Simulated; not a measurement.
# Simulated STM of 1 layer of PbS on Au(100)

Wanted: filled- and empty-state images of 1 layer of PbS on Au(100).

Method: plane-wave DFT, PBE-D3(BJ), built-in PAW, in the first sound run; inputs show where later runs differ.

## Step 1: Set-up

The cell holds 10 atoms: 8 Au, 1 S and 1 Pb. Cell: a = 4.200 Å, b = 4.200 Å, c = 25.720 Å, α = 90.0°, β = 90.0°, γ = 90.0°. Vacuum lies along c.

## Step 2: Relaxing the slab

The structure is relaxed first, because levels and dipoles at a surface follow the positions of the outer atoms.

File input.yaml:

```yaml
crystal:
  lattice:
    - [4.20021428, 0.0, 0.0]
    - [0.0, 4.20021428, 0.0]
    - [0.0, 0.0, 25.72]
  atoms:
    - { symbol: Au, position: [0.0, 0.5, 0.3304821151] }
    - { symbol: Au, position: [0.5, 0.0, 0.3304821151] }
    - { symbol: Au, position: [0.0, 0.0, 0.4097978227] }
    - { symbol: Au, position: [0.5, 0.5, 0.4097978227] }
    - { symbol: Au, position: [0.0, 0.5, 0.4891135303] }
    - { symbol: Au, position: [0.5, 0.0, 0.4891135303] }
    - { symbol: Au, position: [0.0, 0.0, 0.5684292379] }
    - { symbol: Au, position: [0.5, 0.5, 0.5684292379] }
    - { symbol: S, position: [0.5, 0.5, 0.6695178849] }
    - { symbol: Pb, position: [0.0, 0.0, 0.6695178849] }
kpoints:
  mp_grid: { grid: [7, 7, 1] }
hamiltonian:
  xc: pbe
  dispersion: d3bj
scf:
  occupations: { method: fermi_dirac, width: 0.1 }
  convergence: { dr2_threshold: 1.0e-08 }
efield:
  axis: 3
  dipole_correction: true
  ramp_position: 0.97
  ramp_width: 0.06
relax:
  f_tol: 0.015
  max_steps: 90
  constraints: [{ sites: [0, 1, 2, 3] }]
output:
  write_potential: true
  write_density: true
  volumetric_format: npy
```

Launch:

```
$ dft run input.yaml --threads 4 --pin off --max-ram 6144MiB --backend cpu --events-out ev --progress --plain --runs-dir out
```

Numbers of over 12 decimals in the logs are rounded to 6 here.

What it wrote:

```text
Engine: dft, aarch64-unknown-linux-gnu
Pseudopotentials: kind: paw
Pseudopotential: Au, paw, valence charge 19, recommended cutoff 420 eV (normal), Au.paw
Pseudopotential: S, paw, valence charge 6, recommended cutoff 420 eV (normal), S.paw
Pseudopotential: Pb, paw, valence charge 14, recommended cutoff 420 eV (normal), Pb.paw
Functional definition: PBE
  parameter kappa = 0.804
  parameter beta = 0.066725
  exchange = pbe_x(kappa = kappa, mu = beta*pi^2/3)
  correlation = pbe_c(beta = beta)
Crystal: 10 atoms, lattice volume = 453.747 Å³
Basis set: ecut = 420 eV, 8769 PW (Γ), exchange–correlation on 60×60×360 points (8 copies of the dense FFT grid, shifted against one another)
Bands: 104, of which v1, the nominal top of the filled ones, is band 86 counted from 1 (85 counted from 0)
Symmetry: 8 space group operations
Space group: P4mm (ITA 99), of the structure as read, at distance tolerance 7.7e-5 Å
k-points: 10 of 49
Non-local potential: Au, projectors of the file, l = 0: 3, l = 1: 2, l = 2: 2, l = 3: 1
Non-local potential: S, projectors of the file, l = 0: 2, l = 1: 2, l = 2: 2
Non-local potential: Pb, projectors of the file, l = 0: 2, l = 1: 2, l = 2: 2, l = 3: 2
PAW form: soft (Blöchl's): semilocal exchange-correlation on the pseudo side does not see the compensation charge
PAW one-centre angular grid: Au, 590 points (default); XC on 64 Gauss nodes
PAW one-centre angular grid: S, 110 points (default); XC on 64 Gauss nodes
PAW one-centre angular grid: Pb, 590 points (default); XC on 64 Gauss nodes
Initial density: superposition of atomic densities (neutral atoms: chi_scale 0, normalization atom), corrected by the library's trained network
Initial wavefunctions: pseudopotential atomic-orbital guess
Functional: x = pbe(κ = 0.804, μ = 0.219515), c = pbe(β = 0.066725)
SCF iter   1: F=—  HF=-118006.911972 eV  |F-HF|=—  |Δ(HF+E_count)|=         —  Δρ=3.06e-3  dr2=6.81e-1  ethr=1.77e-3  p=0.025 e·Å  D=1.01e-2 V/Å  ΔV_dip=-0.26 eV  dr2_dipole=1.61e-1  V_vac-E_F(+/−)=4.38/4.64 eV  ⟨swp⟩=7.4  Hψ=4370  notcnv=0  defer=37
efield: sawtooth ramp at fractional position 0.9700 (set: `efield.ramp_position`, or a place that a band, a saddle search or an elastic batch's reference lends), width 0.0600; the density the first Hamiltonian is built on has a dipole p = 0.025 e·Å; the dipole correction subtracts the counter field D = 1.01e-2 V/Å, which shifts the + side's vacuum level by -0.26 eV against the − side's; the planar-averaged density in the ramp window peaks in size at 1.5e-5 e/Å³
preconditioner: auto → LDOS  [metal: Δε(μ)=0.059 eV  Ē_g=9.495 eV  σ=0.100 eV  W_gap=0.15  n_scr=106 (ndim 8)  ℏωp=18.1 eV  f_vac=0.533  D(μ)=3.21/eV (n_scr^D=8)  β→1.0]
SCF iter   2: F=—  HF=-118006.886136 eV  |F-HF|=—  |Δ(HF+E_count)|=   2.58e-2  Δρ=1.41e-3  dr2=2.20e-2  ethr=3.96e-4  p=0.087 e·Å  D=3.47e-2 V/Å  ΔV_dip=-0.89 eV  dr2_dipole=1.78e-3  V_vac-E_F(+/−)=4.23/5.12 eV  ⟨swp⟩=2.0  Hψ=1269  notcnv=0  defer=63
SCF iter   3: F=—  HF=-118006.887070 eV  |F-HF|=—  |Δ(HF+E_count)|=   9.34e-4  Δρ=7.33e-4  dr2=5.58e-3  ethr=1.28e-5  p=0.079 e·Å  D=3.14e-2 V/Å  ΔV_dip=-0.81 eV  dr2_dipole=1.11e-4  V_vac-E_F(+/−)=4.21/5.02 eV  ⟨swp⟩=2.2  Hψ=1704  notcnv=0  defer=63
SCF iter   4: F=—  HF=-118006.885977 eV  |F-HF|=—  |Δ(HF+E_count)|=   1.09e-3  Δρ=2.37e-4  dr2=4.68e-4  ethr=3.24e-6  p=0.082 e·Å  D=3.27e-2 V/Å  ΔV_dip=-0.84 eV  dr2_dipole=3.26e-6  V_vac-E_F(+/−)=4.22/5.06 eV  ⟨swp⟩=2.0  Hψ=1552  notcnv=0  defer=63
SCF iter   5: F=—  HF=-118006.885900 eV  |F-HF|=—  |Δ(HF+E_count)|=   7.72e-5  Δρ=5.12e-5  dr2=1.95e-5  ethr=2.72e-7  p=0.082 e·Å  D=3.27e-2 V/Å  ΔV_dip=-0.84 eV  dr2_dipole=4.90e-6  V_vac-E_F(+/−)=4.22/5.06 eV  ⟨swp⟩=3.0  Hψ=1657  notcnv=0  defer=63
SCF iter   6: F=—  HF=-118006.886001 eV  |F-HF|=—  |Δ(HF+E_count)|=   1.01e-4  Δρ=1.50e-5  dr2=2.87e-6  ethr=1.13e-8  p=0.082 e·Å  D=3.28e-2 V/Å  ΔV_dip=-0.84 eV  dr2_dipole=7.29e-7  V_vac-E_F(+/−)=4.22/5.06 eV  ⟨swp⟩=2.1  Hψ=1692  notcnv=0  defer=63
SCF iter   7: F=—  HF=-118006.885795 eV  |F-HF|=—  |Δ(HF+E_count)|=   2.06e-4  Δρ=5.75e-6  dr2=2.29e-7  ethr=1.67e-9  p=0.082 e·Å  D=3.28e-2 V/Å  ΔV_dip=-0.84 eV  dr2_dipole=3.36e-8  V_vac-E_F(+/−)=4.22/5.06 eV  ⟨swp⟩=2.0  Hψ=1496  notcnv=0  defer=62
SCF iter   8: F=—  HF=-118006.885796 eV  |F-HF|=—  |Δ(HF+E_count)|=   1.78e-7  Δρ=2.76e-6  dr2=6.96e-8  ethr=1.33e-10  p=0.082 e·Å  D=3.28e-2 V/Å  ΔV_dip=-0.84 eV  dr2_dipole=1.06e-8  V_vac-E_F(+/−)=4.22/5.06 eV  ⟨swp⟩=2.1  Hψ=1589  notcnv=0  defer=62
SCF iter   9: F=-118006.885796 eV  HF=-118006.885796 eV  |F-HF|=1.72e-8  |Δ(HF+E_count)|=   7.77e-9  Δρ=7.17e-7  dr2=3.93e-9  ethr=5.81e-12  p=0.082 e·Å  D=3.28e-2 V/Å  ΔV_dip=-0.84 eV  dr2_dipole=9.33e-10  V_vac-E_F(+/−)=4.22/5.06 eV  ⟨swp⟩=8.2  Hψ=7472  notcnv=0
SCF 1 converged in 9 iterations: F = -118006.885796 eV  dr2 = 3.93e-9
  greatest PAW one-centre occupation: 1.000 electrons in one spin orbital (limit 2), on the Au atom at site 7 (counted from 0), in its partial waves of l = 0
relax step   1: F+E_penalty+E_count = -118006.88579558 eV  Δ(F+E_penalty+E_count) = +0.000e0 eV  max|allowed force component| = 1.522e0 eV/Å  Δτ_max = 0.0000 Å  (9 SCF iters, accepted)
Initial density: handed on by an earlier stage of this run
Initial wavefunctions: those handed on with the density
iter 1 solved again at ethr=4.91e-5 eV; its pass at ethr=3.10e-3 eV (dr2=8.44e-2 eV) is discarded
SCF iter   1: F=—  HF=-118007.043869 eV  |F-HF|=—  |Δ(HF+E_count)|=         —  Δρ=4.00e-3  dr2=8.92e-2  ethr=4.91e-5  p=0.082 e·Å  D=3.28e-2 V/Å  ΔV_dip=-0.84 eV  dr2_dipole=3.05e-2  V_vac-E_F(+/−)=4.19/5.03 eV  ⟨swp⟩=2.0  Hψ=4169  notcnv=0  defer=62
efield: sawtooth ramp at fractional position 0.9700 (set: `efield.ramp_position`, or a place that a band, a saddle search or an elastic batch's reference lends), width 0.0600; the density the first Hamiltonian is built on has a dipole p = 0.082 e·Å; the dipole correction subtracts the counter field D = 3.28e-2 V/Å, which shifts the + side's vacuum level by -0.84 eV against the − side's; the planar-averaged density in the ramp window peaks in size at 1.0e-6 e/Å³
preconditioner: auto → LDOS  [metal: Δε(μ)=0.124 eV  Ē_g=9.570 eV  σ=0.100 eV  W_gap=0.30  n_scr=106 (ndim 8)  ℏωp=18.1 eV  f_vac=0.533  D(μ)=3.01/eV (n_scr^D=8)  β→1.0]
SCF iter   2: F=—  HF=-118007.033312 eV  |F-HF|=—  |Δ(HF+E_count)|=   1.06e-2  Δρ=1.18e-3  dr2=2.85e-2  ethr=4.91e-5  p=0.112 e·Å  D=4.48e-2 V/Å  ΔV_dip=-1.15 eV  dr2_dipole=6.90e-3  V_vac-E_F(+/−)=3.92/5.07 eV  ⟨swp⟩=2.1  Hψ=1533  notcnv=0  defer=62
[...]
SCF iter   6: F=—  HF=-118007.050356 eV  |F-HF|=—  |Δ(HF+E_count)|=   8.14e-5  Δρ=1.02e-5  dr2=9.17e-7  ethr=2.89e-9  p=0.111 e·Å  D=4.42e-2 V/Å  ΔV_dip=-1.14 eV  dr2_dipole=9.16e-8  V_vac-E_F(+/−)=3.94/5.07 eV  ⟨swp⟩=2.1  Hψ=1731  notcnv=0  defer=66
SCF iter   7: F=—  HF=-118007.050356 eV  |F-HF|=—  |Δ(HF+E_count)|=   5.53e-7  Δρ=2.92e-6  dr2=9.30e-8  ethr=5.33e-10  p=0.111 e·Å  D=4.42e-2 V/Å  ΔV_dip=-1.14 eV  dr2_dipole=3.06e-8  V_vac-E_F(+/−)=3.94/5.07 eV  ⟨swp⟩=2.0  Hψ=1519  notcnv=0  defer=66
SCF iter   8: F=—  HF=-118007.050356 eV  |F-HF|=—  |Δ(HF+E_count)|=   4.41e-8  Δρ=1.19e-6  dr2=1.93e-8  ethr=5.41e-11  p=0.111 e·Å  D=4.42e-2 V/Å  ΔV_dip=-1.14 eV  dr2_dipole=2.59e-9  V_vac-E_F(+/−)=3.94/5.07 eV  ⟨swp⟩=2.1  Hψ=1577  notcnv=0  defer=66
SCF iter   9: F=-118007.050356 eV  HF=-118007.050356 eV  |F-HF|=8.12e-9  |Δ(HF+E_count)|=   1.00e-8  Δρ=4.46e-7  dr2=2.06e-9  ethr=5.81e-12  p=0.111 e·Å  D=4.42e-2 V/Å  ΔV_dip=-1.14 eV  dr2_dipole=4.55e-10  V_vac-E_F(+/−)=3.94/5.07 eV  ⟨swp⟩=9.6  Hψ=6703  notcnv=0
SCF 3 converged in 9 iterations: F = -118007.050356 eV  dr2 = 2.06e-9
relax step   3: F+E_penalty+E_count = -118007.05035633 eV  Δ(F+E_penalty+E_count) = -2.042e-2 eV  max|allowed force component| = 3.561e-2 eV/Å  Δτ_max = 0.0820 Å  (9 SCF iters, accepted)
SCF iter   1: F=—  HF=-118007.051014 eV  |F-HF|=—  |Δ(HF+E_count)|=         —  Δρ=5.57e-4  dr2=1.78e-3  ethr=6.39e-6  p=0.111 e·Å  D=4.42e-2 V/Å  ΔV_dip=-1.14 eV  dr2_dipole=2.13e-4  V_vac-E_F(+/−)=3.94/5.08 eV  ⟨swp⟩=3.8  Hψ=2574  notcnv=0  defer=68
efield: sawtooth ramp at fractional position 0.9700 (set: `efield.ramp_position`, or a place that a band, a saddle search or an elastic batch's reference lends), width 0.0600; the density the first Hamiltonian is built on has a dipole p = 0.111 e·Å; the dipole correction subtracts the counter field D = 4.42e-2 V/Å, which shifts the + side's vacuum level by -1.14 eV against the − side's; the planar-averaged density in the ramp window peaks in size at 1.2e-6 e/Å³
preconditioner: auto → LDOS  [metal: Δε(μ)=0.127 eV  Ē_g=9.569 eV  σ=0.100 eV  W_gap=0.31  n_scr=106 (ndim 8)  ℏωp=18.1 eV  f_vac=0.535  D(μ)=3.11/eV (n_scr^D=8)  β→1.0]
SCF iter   2: F=—  HF=-118007.051008 eV  |F-HF|=—  |Δ(HF+E_count)|=   6.09e-6  Δρ=3.11e-4  dr2=1.48e-3  ethr=1.03e-6  p=0.111 e·Å  D=4.44e-2 V/Å  ΔV_dip=-1.14 eV  dr2_dipole=1.26e-4  V_vac-E_F(+/−)=3.93/5.08 eV  ⟨swp⟩=2.1  Hψ=1946  notcnv=0  defer=68
SCF iter   3: F=—  HF=-118007.050766 eV  |F-HF|=—  |Δ(HF+E_count)|=   2.42e-4  Δρ=1.02e-4  dr2=6.97e-5  ethr=8.58e-7  p=0.112 e·Å  D=4.46e-2 V/Å  ΔV_dip=-1.15 eV  dr2_dipole=4.71e-6  V_vac-E_F(+/−)=3.93/5.08 eV  ⟨swp⟩=2.0  Hψ=1453  notcnv=0  defer=68
SCF iter   4: F=—  HF=-118007.050882 eV  |F-HF|=—  |Δ(HF+E_count)|=   1.17e-4  Δρ=3.36e-5  dr2=1.04e-5  ethr=4.05e-8  p=0.112 e·Å  D=4.46e-2 V/Å  ΔV_dip=-1.15 eV  dr2_dipole=1.24e-6  V_vac-E_F(+/−)=3.93/5.08 eV  ⟨swp⟩=2.9  Hψ=1818  notcnv=0  defer=68
SCF iter   5: F=—  HF=-118007.050697 eV  |F-HF|=—  |Δ(HF+E_count)|=   1.86e-4  Δρ=1.02e-5  dr2=1.80e-6  ethr=6.07e-9  p=0.112 e·Å  D=4.46e-2 V/Å  ΔV_dip=-1.15 eV  dr2_dipole=3.46e-7  V_vac-E_F(+/−)=3.93/5.07 eV  ⟨swp⟩=2.0  Hψ=1490  notcnv=0  defer=68
SCF iter   6: F=—  HF=-118007.050697 eV  |F-HF|=—  |Δ(HF+E_count)|=   1.14e-7  Δρ=2.61e-6  dr2=1.19e-7  ethr=1.05e-9  p=0.112 e·Å  D=4.46e-2 V/Å  ΔV_dip=-1.15 eV  dr2_dipole=4.54e-8  V_vac-E_F(+/−)=3.93/5.07 eV  ⟨swp⟩=2.0  Hψ=1405  notcnv=0  defer=68
SCF iter   7: F=-118007.050697 eV  HF=-118007.050697 eV  |F-HF|=1.76e-8  |Δ(HF+E_count)|=   4.27e-8  Δρ=9.37e-7  dr2=9.05e-9  ethr=5.81e-12  p=0.112 e·Å  D=4.46e-2 V/Å  ΔV_dip=-1.15 eV  dr2_dipole=1.83e-9  V_vac-E_F(+/−)=3.93/5.07 eV  ⟨swp⟩=8.0  Hψ=7365  notcnv=0
SCF 4 converged in 7 iterations: F = -118007.050697 eV  dr2 = 9.05e-9
relax step   4: F+E_penalty+E_count = -118007.05069695 eV  Δ(F+E_penalty+E_count) = -3.406e-4 eV  max|allowed force component| = 9.920e-3 eV/Å  Δτ_max = 0.0157 Å  (7 SCF iters, accepted)
NSCF: frozen V_eff on 10 k-points
the band table was solved once a step of the walk had ended and its energy, with any forces and stress, was formed, with the checks that follow a solve (5643 applications of the Hamiltonian). They found nothing against the state; the energy, forces and stress were not computed again (output.eigenvalues in the input reference)
WARN: The input density's exchange-correlation potential varies sharply where the density is thin. Do not read a vacuum level from v_tot or v_xc, or from such a field of the output density. On a cell that repeats whose density bears no net charge and no dipole along the vacuum's axis use v_es (v_loc + v_h of the components); under efield.dipole_correction with no amplitude use v_es + v_field, which holds any external [...]
SCF converged after 7 iterations
Free energy (F): -118007.050697 eV
Harris-Foulkes:  -118007.050697 eV  (|F-HF|=1.76e-8)
Internal energy: -118006.948292 eV  (E = F + TS)
E sigma→0 (E₀):  -118006.999494 eV
Entropy (-TS):   -0.102405 eV (-10.241 meV/atom)
Fermi energy:    4.464801 eV
Dipole field:    D = 0.044607 V/Å  (p = 0.111856 e·Å, saw-weighted, corrected)
Work function:   Φ+ = 3.9270 eV   Φ− = 5.0743 eV
Levels:          The Fermi level and band energies are counted from a zero that moves with the ramp; work functions are not
--- Per-component energies (eV) ---
  E_band       = -4191.790270
  E_kinetic    = 5226.509745
  E_local      = -269982.816650  (includes V_loc(G=0)·N_el)
  E_nonlocal   = 973.875764
  E_hartree    = 132616.010838
  E_xc         = -2136.592144
  E_vxc        = -2413.970909  (∫ρ·V_xc dr)
  E_paw        = -88659.658265  (= ΣΔE_a)
  E_vpaw       = -3232.634734  (= ΣTr[D̂ρ^β])
  E_aug_tail   = 0.011377  (compensation charges beyond the density's cutoff)
  E_efield     = 0.002495  (sawtooth field / dipole correction)
  E_vefield    = 5.175504  (∫n·V_field dr)
  E_ewald      = 103960.286535
  E_disp       = -4.577987  (pairwise vdW)
  E_smearing   = -0.102405  (= −TS)
  E_closure    = -0.000000  (closes the sum)
  Σ components = -118007.050697   (vs F -118007.050697, Δ=0.00e0)
--- Forces (eV/Å), atoms counted from 1 ---
  atom   1  Au    -0.00000000     0.00000000     0.22902155
  atom   2  Au     0.00000000     0.00000000     0.22902155
  atom   3  Au     0.00000000     0.00000000    -0.27176510
  atom   4  Au     0.00000000     0.00000000    -0.16085291
  atom   5  Au     0.00000000     0.00000000    -0.00759534
  atom   6  Au     0.00000000     0.00000000    -0.00759534
  atom   7  Au     0.00000000     0.00000000    -0.00759746
  atom   8  Au     0.00000000     0.00000000    -0.00991963
  atom   9  S     -0.00000000     0.00000000     0.00351405
  atom  10  Pb    -0.00000000     0.00000000     0.00376722
  max |Σ_I F_I| component: 1.41e-6 eV/Å
--- Band table (eV; the first three rows and the last of 10) ---
  k-point 0: bands = [... 82 lower, 2.7233, 2.7574, 3.2064, 5.1608, 6.1782, 6.4608, 6.4608, 7.4234, ... 14 higher]
  k-point 1: bands = [... 82 lower, 2.6758, 2.9721, 3.2573, 4.9166, 5.4622, 6.0041, 7.0871, 7.1113, ... 14 higher]
  k-point 2: bands = [... 82 lower, 2.8363, 2.9172, 3.3625, 3.9684, 4.5800, 5.6410, 6.5230, 7.0270, ... 14 higher]
  k-point 9: bands = [... 82 lower, 3.0775, 3.3425, 4.0587, 4.2236, 4.6709, 4.7238, 4.8272, 5.3793, ... 14 higher]
--- Relaxed structure (4 steps of the walk, 4 accepted, 0 SCFs on fresh bases) ---
  F+E_penalty+E_count = -118007.05069695 eV   max|allowed force component| = 9.920e-3 eV/Å
  atoms:
    - { symbol: Au, position: [0.0, 0.5, 0.3304821151] }
    - { symbol: Au, position: [0.5, 0.0, 0.3304821151] }
    - { symbol: Au, position: [0.0, 0.0, 0.4097978227] }
    - { symbol: Au, position: [0.5, 0.5, 0.4097978227] }
    - { symbol: Au, position: [0, 0.5, 0.487117] }
    - { symbol: Au, position: [0.5, 0.0, 0.487117] }
    - { symbol: Au, position: [0, 0.0, 0.561491] }
    - { symbol: Au, position: [0.5, 0.5, 0.570022] }
    - { symbol: S, position: [0.5, 0.5, 0.665465] }
    - { symbol: Pb, position: [0, 0.0, 0.668621] }
```

Elapsed: 56 s, on 4 threads of Arm Neoverse V1, shared host; peak memory 1.4 GiB.

Step by step:

```
step  energy less that of the first step (eV)  largest force component (eV/Å)
   1                                   0.0000                          1.5221
   2                                  -0.1441                          0.3962
   3                                  -0.1646                          0.0356
   4                                  -0.1649                          0.0099
```

Forces are held to the 8 operations that the run works with; a distortion that breaks them can't arise in this run.

The atoms that moved most (Å):

```
atom     dx     dy      dz  length
 Au7  0.000  0.000  -0.178   0.178
  S9  0.000  0.000  -0.104   0.104
 Au6  0.000  0.000  -0.051   0.051
 Au5  0.000  0.000  -0.051   0.051
 Au8  0.000  0.000   0.041   0.041
Pb10  0.000  0.000  -0.023   0.023
```

Final coordinates:

```cif
data_structure
_symmetry_space_group_name_H-M 'P 1'
_symmetry_Int_Tables_number 1
_cell_length_a 4.2002
_cell_length_b 4.2002
_cell_length_c 25.7200
_cell_angle_alpha 90.000
_cell_angle_beta 90.000
_cell_angle_gamma 90.000
_cell_volume 453.75
loop_
_atom_site_label
_atom_site_type_symbol
_atom_site_fract_x
_atom_site_fract_y
_atom_site_fract_z
_atom_site_occupancy
Au1 Au 0.00000 0.50000 0.33048 1
Au2 Au 0.50000 0.00000 0.33048 1
Au3 Au 0.00000 0.00000 0.40980 1
Au4 Au 0.50000 0.50000 0.40980 1
Au5 Au 0.00000 0.50000 0.48712 1
Au6 Au 0.50000 0.00000 0.48712 1
Au7 Au 0.00000 0.00000 0.56149 1
Au8 Au 0.50000 0.50000 0.57002 1
S9 S 0.50000 0.50000 0.66547 1
Pb10 Pb 0.00000 0.00000 0.66862 1
```

Numbers from this step:

```
energy at zero smearing        : -118006.9995 eV
work function, upper face      : 3.927 eV
work function, lower face      : 5.074 eV
dipole along the normal        : 0.1119 e·Å
step between the vacuum levels : -1.147 eV
```

The relaxation took 4 steps and lowered the energy by 0.16 eV; the largest force on the free atoms ends at 0.0099 eV/Å.

The work function of the upper face is 3.93 eV.

[end of part 1 of 3]

[Logs are printed without paths, hosts, clocks, repeated set-up lines and the standing remarks that a program may print on its own settings, such as how far it seeks lower states.]

[Hosts, paths, dates, database ids (printed as entryN), source tags and the programs' standing remarks are cut or masked in the printed files.]
